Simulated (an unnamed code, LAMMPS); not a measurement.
# Gaps and forces of glassy 62P2O5-14Al2O3-24BaO (mol %) (160 atoms) up the ladder of functionals, part 3 of 3

Wanted: a ladder of functionals for glassy 62P2O5-14Al2O3-24BaO (mol %) (160 atoms) at one geometry.

unnamed code; Kohn-Sham DFT, PBE, PAW (set soft_2), plane waves.

The cell: 36 P, 8 Al, 7 Ba and 109 O. The quench rate of 1000 K/ps is orders of magnitude faster than experiment. The network of bonds at the start is that of the classical potential that made the cell. Sampling is at Γ alone, for a cell whose shortest periodic width is 13 Å. No spin–orbit coupling is included.

So far. Step 6 (Functional LDA): Forces differ from the reference by 237 meV/Å r.m.s., 15 % of their size; the pressure by -7.3 GPa and the gap by +0.017 eV. Step 7 (Functional PBE0): Forces differ from the reference by 336 meV/Å r.m.s., 22 % of their size; the pressure by -5.7 GPa and the gap by +2.4 eV. It took 27 min and 20 cycles; the reference's time can't be set against it, since the two runs asked for unlike analyses.

### 8. Functional PBEsol

PBEsol restores the gradient expansion of exchange for slowly varying densities and usually gives shorter bonds in solids than PBE.

This step: Kohn-Sham DFT, PBEsol, PAW (set soft_2), plane waves (unnamed code).

File input.yaml:

```yaml
crystal:
  lattice:
    - [13.0819, 0.0, 0.0]
    - [0.0, 13.0819, 0.0]
    - [0.0, 0.0, 13.0819]
  atoms:
    [... the 160 atom lines of step 3 ...]
kpoints:
  mp_grid: { grid: [1, 1, 1] }
hamiltonian:
  xc: pbesol
scf:
  occupations: { method: fixed }
output:
  forces: true
  stress: true
  populations: true
  dos:
    method: { smearing: { sigma: 0.08 } }
    de: 0.1
    projected: { site_lists: { Al: [Al], Ba: [Ba], O: [O], P: [P] } }
  eigenvalues: true
```

The run is started by

```
dft run input.yaml --threads 4 --pin off --max-ram 15872MiB --backend cpu --events-out ev --progress --plain --runs-dir out
```

Numbers of over 12 decimals in the logs are rounded to 6 here.

Output:

```text
[...]
Crystal: 160 atoms, lattice volume = 2238.785 Å³
Basis set: ecut = 420 eV, 43723 PW (Γ), exchange–correlation on 180×180×180 points (8 copies of the dense FFT grid, shifted against one another)
Bands: 624, of which v1, the nominal top of the filled ones, is band 464 counted from 1 (463 counted from 0)
Symmetry: 1 space group operations
[...]
k-points: 1
[...]
SCF iter   1: F=—  HF=-133082.246994 eV  |F-HF|=—  |Δ(HF+E_count)|=         —  Δρ=1.11e-2  dr2=2.38e0  ethr=1.77e-3  ⟨swp⟩=7.0  Hψ=2523  notcnv=0  defer=158
[...]
SCF iter  10: F=—  HF=-133081.567052 eV  |F-HF|=—  |Δ(HF+E_count)|=   4.72e-7  Δρ=2.96e-6  dr2=2.05e-7  ethr=1.87e-10  ⟨swp⟩=2.0  Hψ=926  notcnv=0  defer=157
SCF iter  11: F=-133081.567052 eV  HF=-133081.567052 eV  |F-HF|=3.57e-8  |Δ(HF+E_count)|=   2.35e-7  Δρ=1.11e-6  dr2=3.08e-8  ethr=1.08e-11  ⟨swp⟩=30.0  Hψ=6332  notcnv=0
SCF 1 converged in 11 iterations: F = -133081.567052 eV  dr2 = 3.08e-8
[...]
SCF converged after 11 iterations
Free energy (F): -133081.567052 eV
[...]
Internal energy: -133081.567052 eV  (E = F + TS)
E sigma→0 (E₀):  -133081.567052 eV
Fermi energy:    4.991939 eV
[...]
Σ components = -133081.567052   (vs F -133081.567052, Δ=0.00e0)
--- Forces (eV/Å), atoms counted from 1 ---
  atom   1  P     -2.17434345    -4.46078205    -0.68377635
  atom   2  P     -3.51479369     1.16742265     1.03125954
  atom   3  P      1.48628661    -3.96627611    -4.26064442
  atom   4  P     -0.86545201    -1.88179273     3.11639725
[...]
atom 160  O      1.02172296     1.79717297     2.79244467
  max |Σ_I F_I| component: 3.40e-5 eV/Å
--- Stress (GPa, compression-positive) ---
        0.399954       1.454685      -0.499212
        1.454687      -1.488992      -0.287335
       -0.499209      -0.287336      -0.355141
  P = ⅓ Tr σ = -0.4814 GPa (-4.814 kbar)
--- Band table (eV) ---
[...]
--- Löwdin populations: 160 sites ---
  site symbol       q [e]
     0      P      2.8332
     1      P      2.8140
     2      P      2.8422
[...]
159      O      6.7661
  spilling = 0.017251 (of n_electrons = 928.000000)
```

Wall time 88 s (4 threads of Arm Neoverse V1, shared host); peak memory 3.6 GiB.

Forces differ from the reference by 84 meV/Å r.m.s., 5.5 % of their size; the pressure by -3.0 GPa and the gap by +0.019 eV.

### 9. What each setting buys

Each row is set against the plane-wave reference (Kohn-Sham DFT, PBE, PAW (set soft_2), plane waves; r.m.s. force component 1.53 eV/Å). Times are for 4 threads of Arm Neoverse V1, shared host. The reference's time includes grids, which some other runs skip.

```
                       run  Δ force, r.m.s. (meV/Å)  share of r.m.s. force (%)  Δ pressure (GPa)  Δ gap (eV)  cycles     time  host memory (GiB)
                 reference                        -                          -                 -           -      11  1.7 min                3.6
          functional HSE06                      333                       21.7             -5.62        1.65      19   26 min                 10
functional r2SCAN (500 eV)                      245                       16.0             -5.13       0.574      11  2.8 min                6.7
            functional LDA                      237                       15.4             -7.27      0.0169      11     87 s                3.4
           functional PBE0                      336                       21.9             -5.70        2.43      20   27 min                 10
         functional PBEsol                     84.0                       5.47             -3.05      0.0189      11     88 s                3.6
```

### 10. The reference in detail

The comparisons rest on this run, so its electronic structure is set out here.

Length of the force by element:

```csv
element,coordination,atoms,mean length of the force (eV/Å),spread,least,most
Al,all,8,2.19,1.18,0.557,4.27
Ba,all,7,1.20,0.303,0.627,1.53
O,all,109,1.88,1.04,0.262,5.19
P,all,36,3.69,1.43,1.02,6.77
```

Löwdin charges by element (they lack the spilled electrons, 0.098 e an atom on average):

```csv
element,coordination,atoms,mean charge (e),spread,least,most
Al,all,8,1.39,0.0412,1.34,1.47
Ba,all,7,1.81,0.0132,1.79,1.83
O,all,109,-0.806,0.0827,-1.02,-0.685
P,all,36,2.22,0.0436,2.15,2.32
```

States in the cell by windows of 1 eV, zero at the Fermi level; the larger projections on atomic orbitals stand beside the total:

| from (eV) | to (eV) | total | O p | P p | O s | Ba p |
| --- | --- | --- | --- | --- | --- | --- |
| -18 | -17 | 6.3 | 0.2 | 0.8 | 4.8 | 0.0 |
| -17 | -16 | 5.9 | 1.2 | 0.6 | 3.3 | 0.0 |
| -16 | -15 | 6.0 | 3.5 | 0.7 | 0.8 | 0.0 |
| -15 | -14 | 9.2 | 5.4 | 1.3 | 1.1 | 0.0 |
| -14 | -13 | 11.8 | 6.8 | 1.8 | 1.1 | 0.8 |
| -13 | -12 | 51.2 | 13.2 | 3.7 | 1.5 | 30.9 |
| -12 | -11 | 29.4 | 14.1 | 4.6 | 1.1 | 8.3 |
| -11 | -10 | 12.8 | 8.7 | 2.5 | 0.6 | 0.1 |
| -10 | -9 | 21.7 | 15.2 | 2.8 | 1.4 | 0.1 |
| -9 | -8 | 25.8 | 18.9 | 2.7 | 2.0 | 0.1 |
| -8 | -7 | 56.6 | 44.8 | 4.7 | 4.0 | 0.2 |
| -7 | -6 | 65.4 | 53.0 | 4.6 | 4.5 | 0.3 |
| -6 | -5 | 80.1 | 68.4 | 3.9 | 4.0 | 0.3 |
| -5 | -4 | 84.8 | 75.3 | 3.1 | 2.7 | 0.2 |
| -4 | -3 | 91.5 | 83.8 | 2.5 | 1.5 | 0.2 |
| -3 | -2 | 73.5 | 69.0 | 1.6 | 0.7 | 0.1 |
| -2 | -1 | 61.9 | 58.9 | 1.0 | 0.3 | 0.1 |
| -1 | 0 | 11.4 | 10.8 | 0.2 | 0.0 | 0.0 |
| 0 | 1 | 2.8 | 1.1 | 0.2 | 0.4 | 0.0 |
| 1 | 2 | 4.0 | 0.8 | 0.8 | 0.7 | 0.0 |
| 2 | 3 | 6.9 | 1.0 | 1.5 | 1.2 | 0.0 |
| 3 | 4 | 19.7 | 2.1 | 4.5 | 2.5 | 0.0 |
| 4 | 5 | 42.7 | 3.4 | 7.5 | 3.6 | 0.0 |

The curve was stored every 0.10 eV, coarse against its broadening of 0.08 eV, so these counts are rough.

With fixed occupations the program's Fermi level is the highest filled level.

Between -26 and -18 eV lie 208 more states.

The levels nearest the highest filled one (over half full), pooled over k-points and spins:

| level less the highest filled one (eV) | occupation |
| --- | --- |
| -0.969 | 2 |
| -0.887 | 2 |
| -0.818 | 2 |
| -0.644 | 2 |
| -0.159 | 2 |
| 0 | 2 |
| 0.879 | 0 |
| 1.56 | 0 |
| 1.82 | 0 |
| 2.30 | 0 |
| 2.48 | 0 |
| 2.84 | 0 |

Valence density in the bc plane at fractional x = 0.044, with atoms of P and Al and Ba and O within 0.2 Å of it. It is the smooth field of the valence electrons, not physical close to the nuclei.

Values in e/Å³, 13 rows by 16 columns, each cell a mean:
```
0.1 0.1 0.1 0.3 0.4 0.6 0.5 0.1 0.6 1.5 0.5 0.7 0.6 0.1 0.1 0.1
2.1 1.6 0.1 0.1 0.3 0.7 1.9 0.4 0.2 0.3 0.1 0.4 0.6 0.1 0.1 0.2
1.3 1.4 0.5 0.6 0.2 0.1 0.2 0.1 0.2 0.2 0.1 0.0 0.0 0.1 0.1 0.1
1.0 0.9 1.4 4.9 1.0 0.2 0.1 0.0 0.2 0.5 0.5 0.1 0.0 0.3 0.4 0.1
4.1 2.1 0.2 0.7 0.5 0.5 0.2 0.1 1.3 1.1 0.4 0.2 0.0 0.1 0.2 0.4
0.7 0.2 0.1 0.4 0.6 0.3 0.1 0.3 3.8 2.0 0.1 0.1 0.1 0.6 1.0 0.4
1.8 0.6 0.1 0.1 0.1 0.4 0.9 0.6 0.2 0.1 0.0 0.1 0.1 0.2 0.3 0.5
0.9 0.5 0.1 0.1 0.1 0.8 0.9 1.1 0.2 0.4 0.4 0.3 0.1 0.0 0.0 0.1
0.1 1.8 1.9 0.1 0.0 0.2 0.5 0.3 0.2 2.9 2.3 0.7 1.3 0.5 0.0 0.0
0.1 2.1 2.2 0.1 0.1 0.5 0.3 0.1 0.1 0.3 0.4 0.5 3.3 1.6 0.1 0.1
0.1 0.2 0.1 0.0 0.1 0.6 0.4 1.0 0.5 0.0 0.0 0.1 0.2 0.5 0.3 0.1
0.7 1.1 0.1 0.0 0.6 2.5 0.8 1.3 0.9 0.1 0.1 0.1 0.2 3.0 2.1 0.2
0.5 0.6 0.1 0.1 1.1 3.5 0.5 0.1 0.1 0.2 0.4 0.4 0.2 0.4 0.4 0.1
```
Columns run along b (13.1 Å), rows up along c (13.1 Å). Atoms in or near the plane, at fractional coordinates: P at (0.98, 0.55), P at (0.29, 0.95), P at (0.29, 0.64), P at (0.39, 0.17), Al at (0.96, 0.00), Ba at (0.41, 0.43), O at (0.04, 0.65), O at (0.54, 0.59), O at (0.12, 0.30), O at (0.33, 0.06), O at (0.21, 0.73).

Electrostatic potential energy in the bc plane at fractional x = 0.044, with atoms of P and Al and Ba and O within 0.2 Å of it. With pseudopotentials it is smooth inside the atoms' cores, unlike the true potential.

Ten even steps from '0' (-52 eV) to '9' (11 eV), each cell a mean:
```
6899999972001689999976651016899987676
8899999973001677899875786677899998777
8668999987556644788888999998899999999
6325899999999877888889999999999999999
8643578999999999998889999999999999999
8610045447999999999888888999999999999
8631253104778899999875346899999999999
5225787543114799999861003789999999999
3126999872001689999753225889999999887
3578999986335799997213788999999988631
0479999998888888998435999999999866300
2579999999998766788999999999999988521
5358999999987432357999999999999999887
7678899999986321236899999988999999999
9988889999987432357998777667899999999
9987568999998766788995223213789999999
9983026999999998999997556434324899999
9985348999999888899999998887323799999
9988889999997534789999999999877889999
9988899999985000378999999999998889999
9999999999986201554799999999998547999
9867999999853367888999999999997325899
8877999999720279999999986668999777777
6899999987544689999999851015899986687
```
Columns run along b (13.1 Å; values clipped at the 3rd and 97th percentile), rows up along c (13.1 Å). Atoms in or near the plane, at fractional coordinates: P at (0.98, 0.55), P at (0.29, 0.95), P at (0.29, 0.64), P at (0.39, 0.17), Al at (0.96, 0.00), Ba at (0.41, 0.43), O at (0.04, 0.65), O at (0.54, 0.59), O at (0.12, 0.30), O at (0.33, 0.06), O at (0.21, 0.73).

Mean Löwdin charges: Al +1.39, Ba +1.81, O -0.81, P +2.22 e (they miss 1.7 % of the electrons, so they add up to more than the cell's charge).

### 11. Local order

These statistics describe the geometry on which the runs were made.

Density 2.99 g/cm³, 13.99 Å³ an atom.

Pair distribution functions g(r), in bins of 0.2 Å:

| r (Å) | total | O-O | O-P | O-Al | O-Ba | P-P | P-Al |
| --- | --- | --- | --- | --- | --- | --- | --- |
| 1.40 | 0.77 | 0.00 | 2.50 | 0.00 | 0.00 | 0.00 | 0.00 |
| 1.60 | 3.49 | 0.00 | 11.13 | 1.11 | 0.00 | 0.00 | 0.00 |
| 1.80 | 0.76 | 0.00 | 0.44 | 9.21 | 0.00 | 0.00 | 0.00 |
| 2.00 | 0.00 | 0.00 | 0.00 | 0.00 | 0.00 | 0.00 | 0.00 |
| 2.20 | 0.10 | 0.18 | 0.00 | 0.22 | 0.00 | 0.00 | 0.00 |
| 2.40 | 1.46 | 3.11 | 0.00 | 0.19 | 0.00 | 0.00 | 0.00 |
| 2.60 | 1.28 | 2.53 | 0.07 | 0.00 | 1.50 | 0.00 | 0.00 |
| 2.80 | 0.63 | 0.96 | 0.11 | 0.00 | 2.38 | 0.00 | 0.00 |
| 3.00 | 0.82 | 0.80 | 0.33 | 0.23 | 1.98 | 3.44 | 1.66 |
| 3.20 | 1.10 | 1.18 | 0.63 | 0.59 | 0.68 | 2.63 | 5.17 |
| 3.40 | 0.86 | 0.64 | 1.18 | 1.07 | 0.81 | 0.24 | 1.10 |
| 3.60 | 0.93 | 0.59 | 1.45 | 1.33 | 0.89 | 0.31 | 0.71 |
| 3.80 | 1.03 | 0.66 | 1.68 | 1.19 | 0.41 | 0.75 | 0.43 |
| 4.00 | 1.18 | 0.76 | 1.87 | 1.79 | 0.65 | 0.77 | 0.20 |
| 4.20 | 1.15 | 1.06 | 1.21 | 2.14 | 0.79 | 0.93 | 0.53 |
| 4.40 | 0.98 | 0.85 | 0.93 | 1.22 | 1.08 | 1.63 | 1.42 |
| 4.60 | 1.03 | 1.24 | 0.73 | 1.01 | 0.72 | 1.69 | 0.72 |
| 4.80 | 1.14 | 1.43 | 0.80 | 0.97 | 1.52 | 0.60 | 1.34 |
| 5.00 | 1.04 | 1.22 | 0.75 | 0.61 | 1.65 | 0.88 | 1.36 |
| 5.20 | 0.96 | 1.06 | 0.75 | 0.64 | 1.04 | 1.27 | 1.95 |
| 5.40 | 0.97 | 0.98 | 0.93 | 0.95 | 1.04 | 0.70 | 1.49 |
| 5.60 | 0.93 | 0.91 | 0.92 | 0.65 | 0.93 | 1.44 | 1.19 |
| 5.80 | 0.91 | 0.82 | 1.08 | 1.24 | 0.66 | 0.49 | 0.73 |
| 6.00 | 0.94 | 0.87 | 1.05 | 1.25 | 0.88 | 0.50 | 1.36 |
| 6.20 | 1.09 | 0.96 | 1.35 | 1.17 | 0.82 | 1.18 | 0.64 |
| 6.40 | 0.92 | 0.86 | 0.97 | 1.23 | 1.00 | 0.73 | 0.90 |

Bonds by pair of elements; cutoffs follow the first minimum of g(r), held within bounds set by covalent radii, and pairs that aren't listed don't count as bonded:

| pair A-B | cutoff (Å) | bonds | mean length (Å) | spread (Å) | shortest (Å) | B about A | A about B |
| --- | --- | --- | --- | --- | --- | --- | --- |
| O-P | 2.11 | 149 | 1.55 | 0.065 | 1.45 | 1.37 | 4.14 |
| O-Al | 2.19 | 33 | 1.80 | 0.091 | 1.64 | 0.303 | 4.12 |
| O-Ba | 3.29 | 46 | 2.88 | 0.177 | 2.57 | 0.422 | 6.57 |

The cutoff for O-Ba falls short of the minimum of g(r), so counts run low and odd coordinations can be artefacts.

How many atoms have how many bonded neighbours:

| element | mean | 1 | 2 | 3 | 4 | 5 | 6 | 7 | 9 |
| --- | --- | --- | --- | --- | --- | --- | --- | --- | --- |
| Al | 4.12 | 0 | 0 | 0 | 7 | 1 | 0 | 0 | 0 |
| Ba | 6.57 | 0 | 0 | 0 | 1 | 1 | 2 | 1 | 2 |
| O | 2.09 | 7 | 85 | 17 | 0 | 0 | 0 | 0 | 0 |
| P | 4.14 | 0 | 0 | 0 | 31 | 5 | 0 | 0 | 0 |

Oxygen atoms by the number of network formers (Si, P, Ge, B, Al, As, Ga) bound to them:

| network formers bound to O | O atoms | per cent |
| --- | --- | --- |
| 0 | 0 | 0 |
| 1 | 37 | 33.9 |
| 2 | 71 | 65.1 |
| 3 | 1 | 0.9 |

Network units: each former by its oxygen neighbours and how many of them bridge to another former:

| former | O neighbours | bridging O | atoms |
| --- | --- | --- | --- |
| P | 4 | 1 | 1 |
| P | 4 | 2 | 9 |
| P | 4 | 3 | 16 |
| P | 4 | 4 | 5 |
| P | 5 | 5 | 5 |
| Al | 4 | 4 | 7 |
| Al | 5 | 5 | 1 |

Rings of the network by King's shortest-path rule, up to 12 atoms, one path for each pair of neighbours; H, halogens, alkali and alkaline-earth atoms are left out, and the last column divides by all other atoms, bonded or not:

```csv
ring size (atoms),rings,per network atom
6,3,0.02
8,2,0.013
10,9,0.059
12,9,0.059
```

First main peaks of g(r), for some of the pairs, lie near 2.5 Å (O-O), 1.5 Å (O-P), 1.8 Å (O-Al), 2.8 Å (O-Ba), 3.1 Å (P-P) and 3.2 Å (P-Al). 65 % of the oxygens bridge two formers (P and Al) and 34 % are non-bridging; 1 % join three. The commonest P unit has 4 oxygens, 3 of them shared with other formers (16 of 36 atoms). Rings of 10 and 12 atoms are the most common (39 % each of those counted); sizes run from 6 to 12, where the search stops.

Local excerpt of 15 atoms (numbers count through the whole input) about P11, which bears the longest force; x, y, z are measured from there.

| atom | x | y | z | distance (Å) | bonds | Löwdin charge (e) | Fx | Fy | Fz (eV/Å) |
| --- | --- | --- | --- | --- | --- | --- | --- | --- | --- |
| P11 | 0.00 | 0.00 | 0.00 | 0.00 | 4 | 2.21 | -1.46 | 6.61 | -0.01 |
| O147 | -0.96 | 1.14 | -0.31 | 1.52 | 1 | -0.91 | 0.06 | -0.57 | 0.11 |
| O93 | 0.32 | 0.02 | 1.49 | 1.53 | 2 | -0.74 | 1.16 | 0.70 | 0.21 |
| O80 | -0.80 | -1.29 | -0.29 | 1.54 | 2 | -0.69 | -1.66 | -4.61 | -0.83 |
| O141 | 1.26 | 0.29 | -0.88 | 1.56 | 3 | -0.77 | -0.31 | -4.02 | 1.92 |
| O143 | 1.53 | -2.41 | 0.69 | 2.94 | 2 | -0.89 | -0.40 | -0.13 | -0.59 |
| P25 | 1.93 | 1.41 | -1.90 | 3.05 | 4 | 2.18 | 1.04 | 1.10 | 0.71 |
| P20 | -1.97 | -2.34 | -0.72 | 3.14 | 5 | 2.22 | 2.52 | 0.30 | -0.51 |
| P9 | 0.48 | -0.01 | 3.24 | 3.27 | 5 | 2.19 | -0.39 | -1.39 | 1.08 |
| O157 | -3.09 | -0.98 | -0.56 | 3.29 | 2 | -0.70 | -0.81 | 0.32 | -0.04 |
| O94 | 1.73 | 2.62 | -1.05 | 3.31 | 2 | -0.90 | -0.61 | 1.11 | -0.13 |
| O108 | 0.54 | -1.63 | 2.88 | 3.35 | 2 | -0.72 | 0.48 | -1.75 | 1.31 |
| O69 | 0.91 | 1.09 | -3.07 | 3.38 | 2 | -0.72 | -0.10 | 1.56 | -1.82 |
| O76 | -0.42 | -0.97 | -3.27 | 3.44 | 2 | -0.93 | 0.29 | 0.37 | 0.71 |
| O120 | -0.49 | 1.20 | 3.30 | 3.55 | 2 | -0.75 | 0.41 | 0.21 | -0.71 |

The column of bonds counts only the pairs O-P within 2.11 Å, O-Al within 2.19 Å, O-Ba within 3.29 Å; other neighbours, such as metal atoms beside each other in a compound, aren't counted, and periodic images can show an atom twice.

### 12. Results

* free energy per atom: -844.1891 eV/atom
* pressure: 2.567 GPa
* r.m.s. force component: 1.535 eV/Å
* gap (highest filled to lowest empty level): 0.8794 eV
* wall time of the 6 DFT runs: 60 min

**Reading.** In order of size, the gap is 0.879 eV (PBE), 0.896 eV (LDA), 0.898 eV (PBEsol), 1.45 eV (r2SCAN), 2.53 eV (HSE06) and 3.31 eV (PBE0). Among the changes of functional, dispersion, potentials or spin set against this reference, functional PBE0 moves the forces most, by 336 meV/Å r.m.s. (22 %). The gap changes by +1.65 eV with HSE06.

Between filled and empty levels lie 0.879 eV (at Γ alone); a semilocal functional tends to put such gaps too low. In a disordered cell it changes from sample to sample, and tail or defect levels can set it. 65 % of the oxygens bridge two formers (P and Al) and 34 % are non-bridging; 1 % join three.

**Limits.** The force components of 1.5 eV/Å r.m.s. come partly from thermal motion and partly from the difference between the classical potential and DFT. The pressure of 2.6 GPa is that of one thermal frame, in which the classical model's bond lengths enter as well as the volume, without the kinetic term.

[Logs are printed without paths, hosts, clocks, repeated set-up lines and the standing remarks that a program may print on its own settings, such as how far it seeks lower states.]

[Hosts, paths, dates, database ids (printed as entryN), source tags and the programs' standing remarks are cut or masked in the printed files.]
